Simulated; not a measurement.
## The perfect Pt wire along [111], 7 atoms a period

Wanted: the relaxed geometry and the bands of the Pt wire along [111], 7 atoms a period.

Calculated with an electronic-structure code; DFT PBE, plane waves, PAW; relaxation of a wire's period; PAW set soft_1, in the first sound run; inputs show where later runs differ.

## 1. The structure

The cell holds 7 atoms: 7 Pt. Cell: a = 9.607 Å, b = 10.041 Å, c = 6.876 Å, α = 90.0°, β = 90.0°, γ = 90.0°. Vacuum lies along a and b. The structure's axis is c.

## 2. Relaxation of atoms and period

Band widths follow the bond lengths, so the wire is relaxed first. The atoms and the third cell vector are free; the box across stays fixed as vacuum. A Fermi-Dirac smearing is set since the result may be a metal. The pressure printed is a third of the stress's trace over the whole box, vacuum included; only the stress along the axis is relaxed.

The input, input.yaml:

```yaml
crystal:
  lattice:
    - [9.607, 0.0, 0.0]
    - [0.0, 10.041, 0.0]
    - [0.0, 0.0, 6.876241706]
  atoms:
    - { symbol: Pt, position: [0.500011134, 0.500024471, 0.0] }
    - { symbol: Pt, position: [0.353908608, 0.419318082, 0.333333333] }
    - { symbol: Pt, position: [0.500011134, 0.66143725, 0.333333333] }
    - { symbol: Pt, position: [0.646113659, 0.419318082, 0.333333333] }
    - { symbol: Pt, position: [0.353908608, 0.58073086, 0.666666667] }
    - { symbol: Pt, position: [0.500011134, 0.338611692, 0.666666667] }
    - { symbol: Pt, position: [0.646113659, 0.58073086, 0.666666667] }
kpoints:
  mp_grid: { grid: [1, 1, 12] }
scf:
  occupations: { method: fermi_dirac, width: 0.05 }
hamiltonian:
  xc: pbe
  pseudopotentials: { kind: paw, paw: { folder: soft_1 } }
relax:
  cell: { fix: [a, b, alpha, beta, gamma] }
  max_steps: 45
  f_tol: 0.03
```

On the command line:

```console
$ dft run input.yaml --threads 4 --pin off --max-ram 16384MiB --backend cpu --events-out ev --progress --plain --runs-dir out
```

Numbers of over 12 decimals in the logs are rounded to 6 here.

The log of the run:

```text
Engine: dft, aarch64-unknown-linux-gnu
Pseudopotentials: kind: paw
Pseudopotential: Pt, paw, valence charge 18, recommended cutoff 420 eV (normal), soft_1/Pt.paw
Functional definition: PBE
  parameter kappa = 0.804
  parameter beta = 0.066725
  exchange = pbe_x(kappa = kappa, mu = beta*pi^2/3)
  correlation = pbe_c(beta = beta)
Crystal: 7 atoms, lattice volume = 663.309 Å³
Basis set: ecut = 420 eV, 12927 PW (Γ), exchange–correlation on 144×144×96 points (8 copies of the dense FFT grid, shifted against one another)
Bands: 76, of which v1, the nominal top of the filled ones, is band 63 counted from 1 (62 counted from 0)
Symmetry: 4 space group operations
Space group: P2/m (ITA 10), of the structure as read, at distance tolerance 8.7e-5 Å
k-points: 7 of 12
Non-local potential: Pt, projectors of the file, l = 0: 3, l = 1: 2, l = 2: 2, l = 3: 1
PAW form: soft (Blöchl's): semilocal exchange-correlation on the pseudo side does not see the compensation charge
PAW one-centre angular grid: Pt, 590 points (default); XC on 64 Gauss nodes
Initial density: superposition of atomic densities (neutral atoms: chi_scale 0, normalization atom)
Initial wavefunctions: pseudopotential atomic-orbital guess
Functional: x = pbe(κ = 0.804, μ = 0.219515), c = pbe(β = 0.066725)
SCF iter   1: F=—  HF=-87660.251638 eV  |F-HF|=—  |Δ(HF+E_count)|=         —  Δρ=2.49e-2  dr2=5.87e0  ethr=3.10e-3  ⟨swp⟩=6.3  Hψ=2006  notcnv=0  defer=3
preconditioner: auto → LDOS  [metal: Δε(μ)=0.036 eV  Ē_g=4.381 eV  σ=0.050 eV  W_gap=0.18  n_scr=104 (ndim 8)  ℏωp=12.1 eV  f_vac=0.670  D(μ)=29.89/eV (n_scr^D=262)  β→1.0]
SCF iter   2: F=—  HF=-87660.506809 eV  |F-HF|=—  |Δ(HF+E_count)|=   2.55e-1  Δρ=2.65e-2  dr2=9.41e0  ethr=3.10e-3  ⟨swp⟩=3.1  Hψ=1340  notcnv=0  defer=20
SCF iter   3: F=—  HF=-87658.622319 eV  |F-HF|=—  |Δ(HF+E_count)|=    1.88e0  Δρ=5.32e-3  dr2=1.38e-1  ethr=3.10e-3  ⟨swp⟩=2.1  Hψ=930  notcnv=0  defer=23
SCF iter   4: F=—  HF=-87658.622739 eV  |F-HF|=—  |Δ(HF+E_count)|=   4.20e-4  Δρ=3.88e-3  dr2=6.09e-2  ethr=1.10e-4  ⟨swp⟩=2.0  Hψ=851  notcnv=0  defer=24
SCF iter   5: F=—  HF=-87658.619856 eV  |F-HF|=—  |Δ(HF+E_count)|=   2.88e-3  Δρ=1.07e-3  dr2=8.94e-3  ethr=4.83e-5  ⟨swp⟩=2.0  Hψ=817  notcnv=0  defer=24
SCF iter   6: F=—  HF=-87658.620356 eV  |F-HF|=—  |Δ(HF+E_count)|=   4.99e-4  Δρ=3.83e-4  dr2=1.44e-3  ethr=7.09e-6  ⟨swp⟩=2.6  Hψ=772  notcnv=0  defer=24
SCF iter   7: F=—  HF=-87658.620795 eV  |F-HF|=—  |Δ(HF+E_count)|=   4.40e-4  Δρ=2.12e-4  dr2=3.85e-4  ethr=1.14e-6  ⟨swp⟩=2.1  Hψ=737  notcnv=0  defer=24
SCF iter   8: F=—  HF=-87658.620794 eV  |F-HF|=—  |Δ(HF+E_count)|=   1.57e-6  Δρ=1.14e-4  dr2=1.51e-4  ethr=3.06e-7  ⟨swp⟩=2.0  Hψ=728  notcnv=0  defer=24
SCF iter   9: F=—  HF=-87658.620812 eV  |F-HF|=—  |Δ(HF+E_count)|=   1.86e-5  Δρ=7.06e-5  dr2=5.94e-5  ethr=1.20e-7  ⟨swp⟩=1.0  Hψ=508  notcnv=0  defer=24
SCF iter  10: F=—  HF=-87658.621039 eV  |F-HF|=—  |Δ(HF+E_count)|=   2.27e-4  Δρ=4.32e-5  dr2=2.15e-5  ethr=4.72e-8  ⟨swp⟩=1.0  Hψ=525  notcnv=0  defer=24
SCF iter  11: F=—  HF=-87658.621040 eV  |F-HF|=—  |Δ(HF+E_count)|=   1.06e-6  Δρ=1.89e-5  dr2=3.62e-6  ethr=1.71e-8  ⟨swp⟩=1.0  Hψ=508  notcnv=0  defer=24
SCF iter  12: F=—  HF=-87658.621040 eV  |F-HF|=—  |Δ(HF+E_count)|=   3.11e-7  Δρ=8.97e-6  dr2=5.55e-7  ethr=2.87e-9  ⟨swp⟩=2.4  Hψ=743  notcnv=0  defer=24
SCF iter  13: F=—  HF=-87658.621041 eV  |F-HF|=—  |Δ(HF+E_count)|=   2.20e-7  Δρ=3.40e-6  dr2=1.27e-7  ethr=4.41e-10  ⟨swp⟩=2.3  Hψ=718  notcnv=0  defer=24
SCF iter  14: F=-87658.621041 eV  HF=-87658.621041 eV  |F-HF|=8.27e-9  |Δ(HF+E_count)|=   2.14e-8  Δρ=1.21e-6  dr2=1.45e-8  ethr=7.94e-11  ⟨swp⟩=4.0  Hψ=1704  notcnv=0
SCF 1 converged in 14 iterations: F = -87658.621041 eV  dr2 = 1.45e-8
  greatest PAW one-centre occupation: 1.000 electrons in one spin orbital (limit 2), on the Pt atom at site 0 (counted from 0), in its partial waves of l = 0
relax step   1: F+E_penalty+E_count = -87658.62104067 eV  Δ(F+E_penalty+E_count) = +0.000e0 eV  max|allowed force component| = 2.025e0 eV/Å  Δτ_max = 0.0000 Å  P = -3.052 GPa  Ω = 663.309 Å³  fix = [a, b, alpha, beta, gamma]  reactions: a -2.352, b -2.386 GPa; alpha -0.005 GPa/rad  (14 SCF iters, dr2 threshold 1.00e-7 eV, accepted)
Crystal: 7 atoms, lattice volume = 642.198 Å³
Basis set: ecut = 420 eV, 12539 PW (Γ), exchange–correlation on 144×144×96 points (8 copies of the dense FFT grid, shifted against one another)
Initial density: handed on by an earlier stage of this run
Initial wavefunctions: those handed on with the density
iter 1 solved again at ethr=1.78e-3 eV; its pass at ethr=3.10e-3 eV (dr2=2.24e0 eV) is discarded
SCF iter   1: F=—  HF=-87659.520976 eV  |F-HF|=—  |Δ(HF+E_count)|=         —  Δρ=1.90e-2  dr2=2.25e0  ethr=1.78e-3  ⟨swp⟩=1.9  Hψ=2540  notcnv=0
preconditioner: auto → LDOS  [metal: Δε(μ)=0.012 eV  Ē_g=5.178 eV  σ=0.050 eV  W_gap=0.06  n_scr=96 (ndim 8)  ℏωp=12.3 eV  f_vac=0.702  D(μ)=21.84/eV (n_scr^D=168)  β→1.0]
SCF iter   2: F=—  HF=-87659.697317 eV  |F-HF|=—  |Δ(HF+E_count)|=   1.76e-1  Δρ=2.39e-2  dr2=3.44e0  ethr=1.78e-3  ⟨swp⟩=3.6  Hψ=933  notcnv=0
SCF iter   3: F=—  HF=-87659.118720 eV  |F-HF|=—  |Δ(HF+E_count)|=   5.79e-1  Δρ=5.26e-3  dr2=1.41e-1  ethr=1.78e-3  ⟨swp⟩=2.1  Hψ=725  notcnv=0  defer=23
SCF iter   4: F=—  HF=-87659.119837 eV  |F-HF|=—  |Δ(HF+E_count)|=   1.12e-3  Δρ=2.83e-3  dr2=6.10e-2  ethr=1.12e-4  ⟨swp⟩=2.1  Hψ=822  notcnv=0  defer=23
SCF iter   5: F=—  HF=-87659.112858 eV  |F-HF|=—  |Δ(HF+E_count)|=   6.98e-3  Δρ=8.86e-4  dr2=1.23e-2  ethr=4.84e-5  ⟨swp⟩=2.3  Hψ=743  notcnv=0  defer=23
SCF iter   6: F=—  HF=-87659.112164 eV  |F-HF|=—  |Δ(HF+E_count)|=   6.93e-4  Δρ=3.71e-4  dr2=1.11e-3  ethr=9.76e-6  ⟨swp⟩=2.0  Hψ=681  notcnv=0  defer=23
SCF iter   7: F=—  HF=-87659.112239 eV  |F-HF|=—  |Δ(HF+E_count)|=   7.48e-5  Δρ=1.13e-4  dr2=2.08e-4  ethr=8.84e-7  ⟨swp⟩=2.0  Hψ=792  notcnv=0  defer=23
SCF iter   8: F=—  HF=-87659.112460 eV  |F-HF|=—  |Δ(HF+E_count)|=   2.21e-4  Δρ=5.81e-5  dr2=2.70e-5  ethr=1.65e-7  ⟨swp⟩=2.0  Hψ=782  notcnv=0  defer=23
SCF iter   9: F=—  HF=-87659.112466 eV  |F-HF|=—  |Δ(HF+E_count)|=   5.69e-6  Δρ=4.34e-5  dr2=1.41e-5  ethr=2.14e-8  ⟨swp⟩=2.0  Hψ=757  notcnv=0  defer=23
SCF iter  10: F=—  HF=-87659.112465 eV  |F-HF|=—  |Δ(HF+E_count)|=   8.86e-7  Δρ=1.80e-5  dr2=3.80e-6  ethr=1.12e-8  ⟨swp⟩=1.0  Hψ=509  notcnv=0  defer=23
SCF iter  11: F=—  HF=-87659.112465 eV  |F-HF|=—  |Δ(HF+E_count)|=   9.99e-8  Δρ=9.07e-6  dr2=1.22e-6  ethr=3.01e-9  ⟨swp⟩=1.0  Hψ=509  notcnv=0  defer=23
[...]
SCF iter   9: F=—  HF=-87659.863516 eV  |F-HF|=—  |Δ(HF+E_count)|=   2.46e-4  Δρ=1.25e-4  dr2=9.91e-5  ethr=1.77e-7  ⟨swp⟩=2.4  Hψ=790  notcnv=0  defer=24
SCF iter  10: F=—  HF=-87659.863503 eV  |F-HF|=—  |Δ(HF+E_count)|=   1.28e-5  Δρ=5.41e-5  dr2=2.53e-5  ethr=7.86e-8  ⟨swp⟩=1.7  Hψ=623  notcnv=0  defer=24
SCF iter  11: F=—  HF=-87659.863502 eV  |F-HF|=—  |Δ(HF+E_count)|=   1.20e-6  Δρ=1.62e-5  dr2=2.01e-6  ethr=2.01e-8  ⟨swp⟩=1.0  Hψ=508  notcnv=0  defer=24
SCF iter  12: F=—  HF=-87659.863502 eV  |F-HF|=—  |Δ(HF+E_count)|=   7.00e-8  Δρ=1.16e-5  dr2=1.20e-6  ethr=5.56e-10  ⟨swp⟩=5.0  Hψ=1920  notcnv=0
SCF iter  13: F=-87659.863501 eV  HF=-87659.863502 eV  |F-HF|=4.83e-7  |Δ(HF+E_count)|=   1.87e-7  Δρ=6.03e-6  dr2=5.52e-7  ethr=5.56e-10  ⟨swp⟩=3.0  Hψ=1747  notcnv=0
SCF 3 converged in 13 iterations: F = -87659.863501 eV  dr2 = 5.52e-7
relax step   3: F+E_penalty+E_count = -87659.86350122 eV  Δ(F+E_penalty+E_count) = -7.510e-1 eV  max|allowed force component| = 5.253e-1 eV/Å  Δτ_max = 0.1341 Å  P = -0.849 GPa  Ω = 625.944 Å³  energy of the carried Pulay correction = +2.548e-3 eV  fix = [a, b, alpha, beta, gamma]  reactions: a -0.582, b -0.617 GPa; alpha -0.005 GPa/rad  (13 SCF iters, dr2 threshold 7.00e-7 eV, accepted)
[...]
relax step   4: F+E_penalty+E_count = -87659.93363640 eV  Δ(F+E_penalty+E_count) = -7.014e-2 eV  max|allowed force component| = 7.157e-2 eV/Å  Δτ_max = 0.0100 Å  P = -0.129 GPa  Ω = 615.995 Å³  energy of the carried Pulay correction = +3.252e-3 eV  fix = [a, b, alpha, beta, gamma]  reactions: a -0.034, b -0.070 GPa; alpha -0.004 GPa/rad  (10 SCF iters, dr2 threshold 7.00e-7 eV, accepted)
[...]
relax step   5: F+E_penalty+E_count = -87659.93681955 eV  Δ(F+E_penalty+E_count) = -3.183e-3 eV  max|allowed force component| = 3.157e-2 eV/Å  Δτ_max = 0.0037 Å  P = +0.049 GPa  Ω = 612.751 Å³  energy of the carried Pulay correction = +3.484e-3 eV  fix = [a, b, alpha, beta, gamma]  reactions: a +0.085, b +0.055 GPa; alpha -0.005 GPa/rad  (10 SCF iters, dr2 threshold 3.20e-7 eV, accepted)
[...]
relax step   6: F+E_penalty+E_count = -87659.93742052 eV  Δ(F+E_penalty+E_count) = -6.010e-4 eV  max|allowed force component| = 2.149e-2 eV/Å  Δτ_max = 0.0074 Å  P = +0.020 GPa  Ω = 611.599 Å³  energy of the carried Pulay correction = +3.567e-3 eV  fix = [a, b, alpha, beta, gamma]  reactions: a +0.036, b +0.018 GPa; alpha -0.002 GPa/rad  (12 SCF iters, dr2 threshold 6.23e-8 eV, accepted)
Basis set: ecut = 420 eV, 11989 PW (Γ), exchange–correlation on 144×144×90 points (8 copies of the dense FFT grid, shifted against one another)
Initial wavefunctions: pseudopotential atomic-orbital guess (no wavefunctions were taken with the density)
iter 1 solved again at ethr=1.87e-6 eV; its pass at ethr=3.10e-3 eV (dr2=2.36e-3 eV) is discarded
SCF iter   1: F=—  HF=-87659.931406 eV  |F-HF|=—  |Δ(HF+E_count)|=         —  Δρ=1.38e-4  dr2=1.89e-5  ethr=1.87e-6  ⟨swp⟩=3.0  Hψ=3508  notcnv=0
preconditioner: auto → LDOS  [metal: Δε(μ)=0.011 eV  Ē_g=4.963 eV  σ=0.050 eV  W_gap=0.06  n_scr=96 (ndim 8)  ℏωp=12.6 eV  f_vac=0.679  D(μ)=40.02/eV (n_scr^D=426)  β→1.0]
SCF iter   2: F=—  HF=-87659.931424 eV  |F-HF|=—  |Δ(HF+E_count)|=   1.88e-5  Δρ=4.28e-5  dr2=6.54e-6  ethr=1.50e-8  ⟨swp⟩=2.0  Hψ=987  notcnv=0
SCF iter   3: F=—  HF=-87659.931661 eV  |F-HF|=—  |Δ(HF+E_count)|=   2.36e-4  Δρ=1.92e-5  dr2=1.66e-6  ethr=5.19e-9  ⟨swp⟩=2.0  Hψ=930  notcnv=0
SCF iter   4: F=—  HF=-87659.931661 eV  |F-HF|=—  |Δ(HF+E_count)|=   2.90e-7  Δρ=6.75e-6  dr2=4.08e-7  ethr=1.32e-9  ⟨swp⟩=2.0  Hψ=788  notcnv=0
SCF iter   5: F=—  HF=-87659.931661 eV  |F-HF|=—  |Δ(HF+E_count)|=   3.68e-8  Δρ=3.23e-6  dr2=1.43e-7  ethr=3.24e-10  ⟨swp⟩=1.0  Hψ=532  notcnv=0
SCF iter   6: F=—  HF=-87659.931661 eV  |F-HF|=—  |Δ(HF+E_count)|=   2.47e-9  Δρ=2.41e-6  dr2=7.47e-8  ethr=1.14e-10  ⟨swp⟩=1.0  Hψ=532  notcnv=0
SCF iter   7: F=—  HF=-87659.931661 eV  |F-HF|=—  |Δ(HF+E_count)|=   4.18e-9  Δρ=1.46e-6  dr2=2.40e-8  ethr=5.93e-11  ⟨swp⟩=1.0  Hψ=532  notcnv=0
SCF iter   8: F=—  HF=-87659.931661 eV  |F-HF|=—  |Δ(HF+E_count)|=  6.40e-10  Δρ=2.98e-7  dr2=8.16e-10  ethr=1.91e-11  ⟨swp⟩=2.0  Hψ=730  notcnv=0
SCF iter   9: F=-87659.931661 eV  HF=-87659.931661 eV  |F-HF|=2.91e-11  |Δ(HF+E_count)|=  7.28e-11  Δρ=9.61e-8  dr2=6.15e-11  ethr=1.00e-12  ⟨swp⟩=3.1  Hψ=2126  notcnv=0
SCF 7 converged in 9 iterations: F = -87659.931661 eV  dr2 = 6.15e-11
relax step   7: F+E_penalty+E_count = -87659.93166059 eV  Δ(F+E_penalty+E_count) = +5.760e-3 eV  max|allowed force component| = 2.043e-2 eV/Å  Δτ_max = 0.0000 Å  P = +0.026 GPa  Ω = 611.599 Å³  fix = [a, b, alpha, beta, gamma]  reactions: a +0.041, b +0.023 GPa; alpha -0.002 GPa/rad  stress off target by 1.43e-2 GPa on what of the cell is left free  SCF on the basis re-selected at this cell (its energy is not comparable with the rows above)  (9 SCF iters)
basis re-selected at this cell: Δ(F+E_penalty+E_count) = +5.760e-3 eV, ΔP = +0.006 GPa vs the last step (what re-selecting the basis moved, of the pressure what is left beyond the Pulay correction that the steps carried, after the strain that the cell walked since its last selection, with what the two solves' SCF thresholds leave and, on support functions, any second-order correction that the steps lacked; it is no measure of the basis error at this ecutwfc). The dense FFT grid was sized anew with the basis: this SCF ran on 72×72×45 points, the steps before it on 72×72×48, so part of this shift can come from that change (see relax.cell in the input reference). [rest of the remark cut]
SCF converged after 9 iterations
Free energy (F): -87659.931661 eV
Harris-Foulkes:  -87659.931661 eV  (|F-HF|=2.91e-11)
Internal energy: -87659.634712 eV  (E = F + TS)
E sigma→0 (E₀):  -87659.783187 eV
Entropy (-TS):   -0.296948 eV (-42.421 meV/atom)
Fermi energy:    -0.054945 eV
--- Per-component energies (eV) ---
  E_band       = -3722.985972
  E_kinetic    = 4182.991412
  E_local      = -50917.202756  (includes V_loc(G=0)·N_el)
  E_nonlocal   = 1434.974694
  E_hartree    = 22842.814229
  E_xc         = -1612.029123
  E_vxc        = -1878.810305  (∫ρ·V_xc dr)
  E_paw        = -66391.666277  (= ΣΔE_a)
  E_vpaw       = -2230.576497  (= ΣTr[D̂ρ^β])
  E_aug_tail   = 0.007719  (compensation charges beyond the density's cutoff)
  E_ewald      = 2800.475390
  E_smearing   = -0.296948  (= −TS)
  E_closure    = 0.000000  (closes the sum)
  Σ components = -87659.931661   (vs F -87659.931661, Δ=0.00e0)
--- Forces (eV/Å), atoms counted from 1 ---
  atom   1  Pt     0.00000000     0.00000000     0.00000000
  atom   2  Pt     0.02042676    -0.00870569    -0.00069207
  atom   3  Pt     0.00000000    -0.00323347    -0.00408570
  atom   4  Pt    -0.02042676    -0.00870569    -0.00069207
  atom   5  Pt     0.02042676     0.00870569     0.00069207
  atom   6  Pt     0.00000000     0.00323347     0.00408570
  atom   7  Pt    -0.02042676     0.00870569     0.00069207
  max |Σ_I F_I| component: 1.73e-18 eV/Å
--- Stress (GPa, compression-positive) ---
        0.040639       0.000000       0.000000
        0.000000       0.022722       0.001574
        0.000000       0.001574       0.014315
  P = ⅓ Tr σ = 0.0259 GPa (0.259 kbar)
--- Relaxed structure (6 steps of the walk, 6 accepted, 1 SCFs on fresh bases) ---
  F+E_penalty+E_count = -87659.93166059 eV   max|allowed force component| = 2.043e-2 eV/Å   (the final SCF, on the basis selected at the relaxed cell)
  cell:  # Å, volume = 611.5991 Å³
    - [9.607, 0, 0]
    - [0, 10.041, 0]
    - [0, 0, 6.340187]
  atoms:
    - { symbol: Pt, position: [0.500011, 0.500024471, 2.0948071501070542e-19] }
    - { symbol: Pt, position: [0.361370, 0.422178, 0.328300] }
    - { symbol: Pt, position: [0.500011, 0.654114, 0.327183] }
    - { symbol: Pt, position: [0.638652, 0.422178, 0.328300] }
    - { symbol: Pt, position: [0.361370, 0.577871, 0.671700] }
    - { symbol: Pt, position: [0.500011, 0.345935, 0.672817] }
    - { symbol: Pt, position: [0.638652, 0.577871, 0.671700] }
```

It took 38 s on 4 threads of Arm Neoverse V2, shared host; peak memory 1.4 GiB.

Step by step:

```csv
step,energy less that of the first step (eV),largest force component (eV/Å),pressure (GPa),volume (Å³)
1,0.0000,2.0254,-3.05,663.31
2,-0.4914,2.7472,2.29,642.20
3,-1.2425,0.5253,-0.85,625.94
4,-1.3126,0.0716,-0.13,615.99
5,-1.3158,0.0316,0.05,612.75
6,-1.3164,0.0215,0.02,611.60
7*,-1.3106,0.0204,0.03,611.60
```

Relaxation steps marked * repeat the geometry before them on a plane-wave basis chosen anew for their cell, so energy and pressure can jump there.

The run keeps the 4 symmetry operations that it works with, so distortions that break them were not tested.

```csv
cell as run,before,after,change
c (Å),6.876,6.340,-7.8 %
```

The atoms that moved most (Å, along periodic axes as changes of fractional coordinates times the final cell, across vacuum about the mean position):

```csv
atom,dx,dy,dz,length
Pt5,0.072,-0.029,0.032,0.084
Pt2,0.072,0.029,-0.032,0.084
Pt7,-0.072,-0.029,0.032,0.084
Pt4,-0.072,0.029,-0.032,0.084
Pt6,0.000,0.074,0.039,0.083
Pt3,0.000,-0.074,-0.039,0.083
```

Numbers from this step:

```
energy at zero smearing    : -87659.7832 eV
cell length along the wire : 6.340 Å
```

The cell's length comes to 6.340 Å with spin left out.

## 3. The perfect wire

This step: DFT PBE, plane waves, PAW; bands of a perfect wire; PAW set soft_1.

At the relaxed period the bands are computed along the axis; those that cross an energy going forward count the channels that a perfect wire would open there.

The input, input.yaml:

```yaml
crystal:
  lattice:
    - [9.607, 0.0, 0.0]
    - [0.0, 10.041, 0.0]
    - [0.0, 0.0, 6.3401871537]
  atoms:
    - { symbol: Pt, position: [0.500011134, 0.500024471, 0.0] }
    - { symbol: Pt, position: [0.361369945, 0.422177822, 0.328299534] }
    - { symbol: Pt, position: [0.500011134, 0.654113509, 0.32718273] }
    - { symbol: Pt, position: [0.638652322, 0.422177822, 0.328299534] }
    - { symbol: Pt, position: [0.361369945, 0.57787112, 0.671700466] }
    - { symbol: Pt, position: [0.500011134, 0.345935433, 0.67281727] }
    - { symbol: Pt, position: [0.638652322, 0.57787112, 0.671700466] }
kpoints:
  mp_grid: { grid: [1, 1, 13] }
  band_path: { path: ["Γ", Z], npoints: 90 }
scf:
  occupations: { method: fermi_dirac, width: 0.05 }
hamiltonian:
  xc: pbe
  pseudopotentials: { kind: paw, paw: { folder: soft_1 } }
output:
  dos: { e_range: [-5, 4] }
  write_potential: true
  write_density: true
  volumetric_format: npy
```

The log of the run:

```text
[...]
Crystal: 7 atoms, lattice volume = 611.599 Å³
Basis set: ecut = 420 eV, 11989 PW (Γ)
Bands: 76, of which v1, the nominal top of the filled ones, is band 63 counted from 1 (62 counted from 0)
[... 1 set-up line as in the run before ...]
[...]
k-points: 7 of 13
[...]
SCF iter   1: F=—  HF=-87661.711921 eV  |F-HF|=—  |Δ(HF+E_count)|=         —  Δρ=2.99e-2  dr2=6.29e0  ethr=3.10e-3  ⟨swp⟩=7.6  Hψ=2082  notcnv=0
[...]
SCF iter  17: F=-87659.931651 eV  HF=-87659.931651 eV  |F-HF|=3.76e-8  |Δ(HF+E_count)|=   3.43e-9  Δρ=1.97e-6  dr2=4.63e-8  ethr=7.94e-11  ⟨swp⟩=10.7  Hψ=1154  notcnv=0
SCF 1 converged in 17 iterations: F = -87659.931651 eV  dr2 = 4.63e-8
[...]
NSCF: frozen V_eff on 91 k-points
WARN: The output density's exchange-correlation potential varies sharply where the density is thin. Do not read a vacuum level from v_tot or v_xc, or from such a field of the output density. On a cell that repeats whose density bears no net charge and no dipole along the vacuum's axis use v_es (v_loc + v_h of the components); under efield.dipole_correction with no amplitude use v_es + v_field, which holds any externa [...]
SCF converged after 17 iterations
Free energy (F): -87659.931651 eV
[...]
Internal energy: -87659.634670 eV  (E = F + TS)
E sigma→0 (E₀):  -87659.783160 eV
Entropy (-TS):   -0.296981 eV (-42.426 meV/atom)
Fermi energy:    -0.054951 eV
[...]
--- Band table (eV; the first three rows and the last of 7) ---
  k-point 0: bands = [... 59 lower, -0.5371, -0.1811, -0.0915, -0.0822, -0.0726, -0.0403, -0.0293, 0.6416, ... 9 higher]
  k-point 1: bands = [... 59 lower, -0.5323, -0.1846, -0.0850, -0.0802, -0.0614, -0.0402, -0.0295, 0.4701, ... 9 higher]
  k-point 2: bands = [... 59 lower, -0.5131, -0.1954, -0.0920, -0.0515, -0.0379, -0.0285, -0.0141, 0.2284, ... 9 higher]
  k-point 6: bands = [... 59 lower, -0.4592, -0.2641, -0.1136, -0.0806, 0.0129, 0.0165, 0.7803, 0.8068, ... 9 higher]
```

Elapsed: 31 s, on 4 threads; peak memory 2.3 GiB; 2 min of CPU time.

Numbers from this step:

```yaml
band_gap: 0 eV
```

Electronic bands along the path, in eV, zero at the Fermi level:

```csv
point,band 60,band 61,band 62,band 63,band 64,band 65,band 66,band 67
Γ,-0.48,-0.13,-0.04,-0.03,-0.02,0.01,0.03,0.70
halfway,-0.40,-0.16,-0.05,0.02,0.03,0.09,0.14,0.16
Z,-0.41,-0.21,-0.06,-0.03,0.07,0.07,0.94,0.96
```

Between Γ and Z the bands cross the Fermi level 3 times, so a perfect wire would conduct at least 3 G₀, with spin left out.

## 4. Results

```json
{"cell length, PBE": "6.340 Å", "ballistic conductance by band crossings, a lower bound, PBE": "3 G₀"}
```

In words: Under PBE the cell's length is 6.34 Å, and the bands cross the Fermi level 3 times between Γ and Z, which gives a perfect wire at least 3 G₀ (opposite crossings within one step of the path cancel in such a count). No spin was allowed, though thin wires with open d shells can turn magnetic. Spin-orbit coupling is left out, which matters for the bands of heavy atoms.

[Logs are printed without paths, hosts, clocks, repeated set-up lines and the standing remarks that a program may print on its own settings, such as how far it seeks lower states.]

[Hosts, paths, dates, database ids (printed as entryN), source tags and the programs' standing remarks are cut or masked in the printed files.]
